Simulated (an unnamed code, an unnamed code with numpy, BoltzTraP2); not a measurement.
# Band extrema and thermoelectric coefficients of KCuBr2 (invented, CuAu-ordered zincblende type), part 3 of 3

Wanted: the gap, valleys, effective masses and constant-relaxation-time transport of KCuBr2 (invented, CuAu-ordered zincblende type).

unnamed code; DFT PBEsol, scalar-relativistic, plane waves, PAW.

So far, hole density-of-states mass at 300 K (m_e): step 10 (transport from the interpolated bands) 8.69.

### Step 11. BoltzTraP2 (continued)

Resolved: 1.6 or more steps of the interpolation mesh to the thermal or Fermi wavevector, and some 400 points in the thermal shell; interpolated between the rows of .condtens and .halltens to the stated doping; y agrees with x. Transport, by row, the first 40 of 48 rows:

| T (K) | doping (cm^-3, + holes) | mu - E_VBM (eV) | S x (uV/K) | S z (uV/K) | sigma/tau x (1/(Ω m s)) | sigma/tau z (1/(Ω m s)) | kappa_e/tau x (W/(m K s)) | kappa_e/tau z (W/(m K s)) | R_H xyz, B along z (cm³/C) | resolved by the mesh |
| --- | --- | --- | --- | --- | --- | --- | --- | --- | --- | --- |
| 200 | -1.00e21 | 2.05 | -5 | -14.6 | 5.50e19 | 5.04e19 | 2.33e14 | 2.27e14 | -0.00573 | no |
| 200 | -3.00e20 | 1.642 | -14.5 | -11.4 | 2.10e19 | 1.89e19 | 9.06e13 | 9.27e13 | -0.0194 | no |
| 200 | -1.00e20 | 1.432 | -29.9 | -31.3 | 7.63e18 | 6.73e18 | 3.56e13 | 3.20e13 | -0.0617 | no |
| 200 | -3.00e19 | 1.311 | -46.6 | -54.9 | 2.49e18 | 2.24e18 | 1.16e13 | 1.05e13 | -0.209 | no |
| 200 | -1.00e19 | 1.256 | -126.5 | -129.2 | 8.81e17 | 7.58e17 | 3.79e12 | 3.37e12 | -0.614 | no |
| 200 | -1.00e18 | 1.197 | -297.7 | -298.6 | 9.61e16 | 8.22e16 | 3.32e11 | 2.93e11 | -5.77 | no |
| 200 | 1.00e18 | 0.0993 | 690.3 | 629.2 | 1.07e16 | 2.13e15 | 4.01e10 | 2.92e9 | 5.4 | yes |
| 200 | 1.00e19 | 0.0594 | 492.6 | 430.9 | 1.06e17 | 2.12e16 | 4.02e11 | 2.90e10 | 0.538 | yes |
| 200 | 3.00e19 | 0.0402 | 399.3 | 336.5 | 3.17e17 | 6.23e16 | 1.20e12 | 8.57e10 | 0.178 | yes |
| 200 | 1.00e20 | 0.0182 | 299.9 | 233.5 | 1.03e18 | 1.95e17 | 3.95e12 | 2.73e11 | 0.0526 | yes |
| 200 | 3.00e20 | -0.0038 | 215.7 | 140 | 2.88e18 | 4.94e17 | 1.15e13 | 7.37e11 | 0.0169 | yes |
| 200 | 1.00e21 | -0.0337 | 139.3 | 38 | 8.19e18 | 9.47e17 | 3.59e13 | 2.00e12 | 0.00467 | yes |
| 400 | -1.00e21 | 2.047 | -16.8 | -19 | 5.18e19 | 4.88e19 | 4.93e14 | 4.71e14 | -0.00588 | yes |
| 400 | -3.00e20 | 1.639 | -32.2 | -31.3 | 1.98e19 | 1.86e19 | 1.85e14 | 1.76e14 | -0.0206 | no |
| 400 | -1.00e20 | 1.428 | -62.1 | -64.9 | 7.56e18 | 6.80e18 | 6.97e13 | 6.50e13 | -0.0623 | no |
| 400 | -3.00e19 | 1.302 | -120.2 | -122.5 | 2.45e18 | 2.22e18 | 2.09e13 | 1.84e13 | -0.208 | no |
| 400 | -1.00e19 | 1.236 | -196 | -200.1 | 8.61e17 | 7.61e17 | 6.57e12 | 5.84e12 | -0.611 | no |
| 400 | -1.00e18 | 1.143 | -384.9 | -388.8 | 8.86e16 | 7.75e16 | 6.36e11 | 5.68e11 | -6.03 | no |
| 400 | 1.00e18 | 0.2397 | 806.5 | 705.7 | 8.23e15 | 8.32e14 | 5.96e10 | 2.58e9 | 4.4 | yes |
| 400 | 1.00e19 | 0.1602 | 608.4 | 507.3 | 8.22e16 | 8.28e15 | 5.99e11 | 2.59e10 | 0.439 | yes |
| 400 | 3.00e19 | 0.1221 | 514.1 | 412.8 | 2.46e17 | 2.46e16 | 1.80e12 | 7.75e10 | 0.146 | yes |
| 400 | 1.00e20 | 0.0799 | 411.4 | 309.4 | 8.16e17 | 7.95e16 | 5.96e12 | 2.58e11 | 0.0434 | yes |
| 400 | 3.00e20 | 0.0401 | 319.8 | 215.8 | 2.41e18 | 2.18e17 | 1.77e13 | 7.71e11 | 0.0141 | yes |
| 400 | 1.00e21 | -0.0082 | 225.1 | 117.7 | 7.73e18 | 5.48e17 | 5.72e13 | 2.54e12 | 0.0039 | yes |
| 600 | -1.00e21 | 2.044 | -25 | -25 | 5.13e19 | 4.85e19 | 7.38e14 | 7.01e14 | -0.00588 | yes |
| 600 | -3.00e20 | 1.635 | -48.7 | -49.2 | 1.95e19 | 1.84e19 | 2.74e14 | 2.59e14 | -0.0207 | yes |
| 600 | -1.00e20 | 1.42 | -90.5 | -93.3 | 7.46e18 | 6.81e18 | 9.64e13 | 8.98e13 | -0.0622 | no |
| 600 | -3.00e19 | 1.285 | -163.4 | -165.2 | 2.40e18 | 2.17e18 | 2.86e13 | 2.60e13 | -0.208 | no |
| 600 | -1.00e19 | 1.205 | -246.1 | -249.2 | 8.26e17 | 7.40e17 | 9.33e12 | 8.40e12 | -0.618 | yes |
| 600 | -1.00e18 | 1.075 | -438.8 | -442.2 | 8.41e16 | 7.49e16 | 9.18e11 | 8.25e11 | -6.14 | yes |
| 600 | 1.00e18 | 0.3921 | 856.5 | 756.6 | 7.70e15 | 4.83e14 | 7.07e10 | 2.76e9 | 3.52 | yes |
| 600 | 1.00e19 | 0.273 | 658.2 | 558.6 | 7.70e16 | 4.81e15 | 7.06e11 | 2.52e10 | 0.351 | yes |
| 600 | 3.00e19 | 0.216 | 563.7 | 464.1 | 2.31e17 | 1.44e16 | 2.12e12 | 7.57e10 | 0.117 | yes |
| 600 | 1.00e20 | 0.1532 | 460.3 | 360.7 | 7.69e17 | 4.70e16 | 7.05e12 | 2.52e11 | 0.0348 | yes |
| 600 | 3.00e20 | 0.0946 | 366.6 | 267.3 | 2.30e18 | 1.34e17 | 2.11e13 | 7.52e11 | 0.0114 | yes |
| 600 | 1.00e21 | 0.0263 | 265.7 | 168.4 | 7.55e18 | 3.78e17 | 6.93e13 | 2.45e12 | 0.00322 | yes |
| 800 | -1.00e21 | 2.039 | -33.4 | -32.6 | 5.09e19 | 4.83e19 | 9.71e14 | 9.14e14 | -0.00589 | yes |
| 800 | -3.00e20 | 1.628 | -64.4 | -65.5 | 1.93e19 | 1.83e19 | 3.53e14 | 3.32e14 | -0.0207 | yes |
| 800 | -1.00e20 | 1.408 | -115.5 | -118.4 | 7.31e18 | 6.73e18 | 1.21e14 | 1.13e14 | -0.0623 | yes |
| 800 | -3.00e19 | 1.262 | -196.8 | -199.3 | 2.34e18 | 2.12e18 | 3.59e13 | 3.31e13 | -0.208 | yes |

Where its mesh resolves the carriers it lies within 1 µV/K of the own sums, in the mean over directions.

### Step 12. Transport again, with the gap or the interpolation changed

Another number of star functions tests whether the interpolation has settled.

This step: DFT PBEsol, scalar-relativistic, plane waves, PAW (unnamed code with numpy post-processing).

Mean of the diagonal. The Seebeck coefficient by n-type doping:

| n-type doping (cm^-3) | 300 K (μV/K) | 600 K (μV/K) | 900 K (μV/K) |
| --- | --- | --- | --- |
| 1.0e17 | -545 | -638 | -593 |
| 1.0e18 | -348 | -440 | -493 |
| 3.0e18 | -257 | -347 | -401 |
| 1.0e19 | -165 | -248 | -300 |
| 3.0e19 | -95.9 | -164 | -212 |
| 1.0e20 | -47.7 | -91.3 | -128 |
| 3.0e20 | -24.7 | -49 | -72.5 |
| 1.0e21 | -12.5 | -24.9 | - |

Mean of the diagonal. Table of Seebeck coefficient by p-type doping:

| p-type doping (cm^-3) | 300 K (μV/K) | 600 K (μV/K) | 900 K (μV/K) |
| --- | --- | --- | --- |
| 1.0e17 | 930 | 996 | -507 |
| 1.0e18 | 731 | 823 | 265 |
| 3.0e18 | 637 | 729 | 584 |
| 1.0e19 | 533 | 625 | 641 |
| 3.0e19 | 439 | 530 | 566 |
| 1.0e20 | 336 | 427 | 464 |
| 3.0e20 | 246 | 333 | 370 |
| 1.0e21 | 154 | 233 | 268 |

The hot, lightly doped rows show conduction by both carriers. Its onset is set by the gap, which a semilocal level does not get right.

Settings: bands on 14×14×10 points, 3174 star functions (12 a point), sums on 112×112×72; no shift of the gap.

For p-type 1e18 cm⁻³ at 900 K the Seebeck coefficient goes from 265 to 265 µV/K.

### Step 13. What came out

| Item | Value |
| --- | --- |
| gap | 1.209 eV, indirect |
| valence-band maximum | Γ–M at 0.16 |
| conduction-band minimum | Γ |
| electron masses (mₑ) | 0.305, 0.305, 0.342 |
| hole masses (mₑ) | 1.72, 1.81, 4.05 |
| hole valleys | 4 |
| Seebeck coefficient at 300 K, n-type 1e19 cm⁻³ (x, y, z) | -165, -165, -164 µV/K |
| Seebeck coefficient at 300 K, p-type 1e19 cm⁻³ (x, y, z) | 563, 563, 473 µV/K |

What this shows: KCuBr2 (invented, CuAu-ordered zincblende type) has an indirect gap of 1.21 eV at this level, from Γ–M at 0.16 to Γ, with conductivity masses of 0.32 mₑ (from the curvature) for electrons and 2.2 mₑ for holes. The conduction valley is nearly isotropic. At 1e20 cm⁻³ and 300 K the power factor over τ is larger for holes, by a factor of 4.9; equal relaxation times are assumed, which favours heavy bands. At low doping and high temperature, carriers excited across this gap cut the Seebeck coefficient and raise the Lorenz number. BoltzTraP2 and the finer own interpolation differ by 0 µV/K in the median over 10 shared points, 0 at most. Between 1e17 and 1e18 cm⁻³ the Seebeck coefficient of holes falls by 198 µV/K, the (k/e) ln 10 = 198 µV/K a decade of a non-degenerate gas. Holes this heavy tend to trap themselves as small polarons, for which band transport fails. Semilocal functionals usually give gaps that are too small, and light masses that are too light along with them. Spin–orbit coupling is left out, which can shift and split bands of the heavier elements. The structure was built on a prototype and is not known to exist; its stability against other structures was not tested.

Measured cost of this study's runs, whether or not they are used above (KCuBr2, 4 atoms), all on 2 threads of Arm Neoverse V2, shared host:

| program | run | level | k-mesh | cutoff | dense mesh | runs | wall time |
| --- | --- | --- | --- | --- | --- | --- | --- |
| unnamed code | SCF | PBEsol | 4×4×4 | 420 eV | – | 1 | 2.9 s |
| unnamed code | cell relaxation | PBEsol | 4×4×4 | 420 eV | – | 1 | 18 s |
| unnamed code | cell relaxation | PBEsol | 6×6×4 | 420 eV | – | 2 | 10 to 31 s each |
| unnamed code | SCF, dense-mesh levels and bands, from a saved state | PBEsol | 6×6×4 | 420 eV | 14×14×10 | 1 | 36 s |
| unnamed code | SCF and states at listed k-points, from a saved state | PBEsol | 6×6×4 | 420 eV | – | 3 | 6.8 to 25 s each |
| BoltzTraP2 | BoltzTraP2 interpolation and integration | PBEsol | – | – | 14×14×10 | 1 | 4 s |
| unnamed code | relaxation of atoms and states at listed k-points | PBEsol | 6×6×4 | 420 eV | – | 6 | 9.4 to 28 s each |
| unnamed code | SCF | PBEsol | 6×6×4 | 420 eV | – | 1 | 22 s |
| unnamed code | DFPT phonons | PBEsol | 6×6×4 | 420 eV | – | 1 | 2.2 min |
| unnamed code | SCF | PBE, spin-orbit | 6×6×4 | 420 eV | – | 1 | 32 s |
| unnamed code | SCF, dense-mesh levels and bands, from a saved state | PBE, spin-orbit | 6×6×4 | 420 eV | 12×12×8 | 1 | 3.2 min |
| unnamed code | SCF and states at listed k-points, from a saved state | PBE, spin-orbit | 6×6×4 | 420 eV | – | 2 | 40 s to 1.9 min each |
| BoltzTraP2 | BoltzTraP2 interpolation and integration | PBE, spin-orbit | – | – | 12×12×8 | 1 | 3.3 s |

[Hosts, paths, dates, database ids (printed as entryN), source tags and the programs' standing remarks are cut or masked in the printed files.]
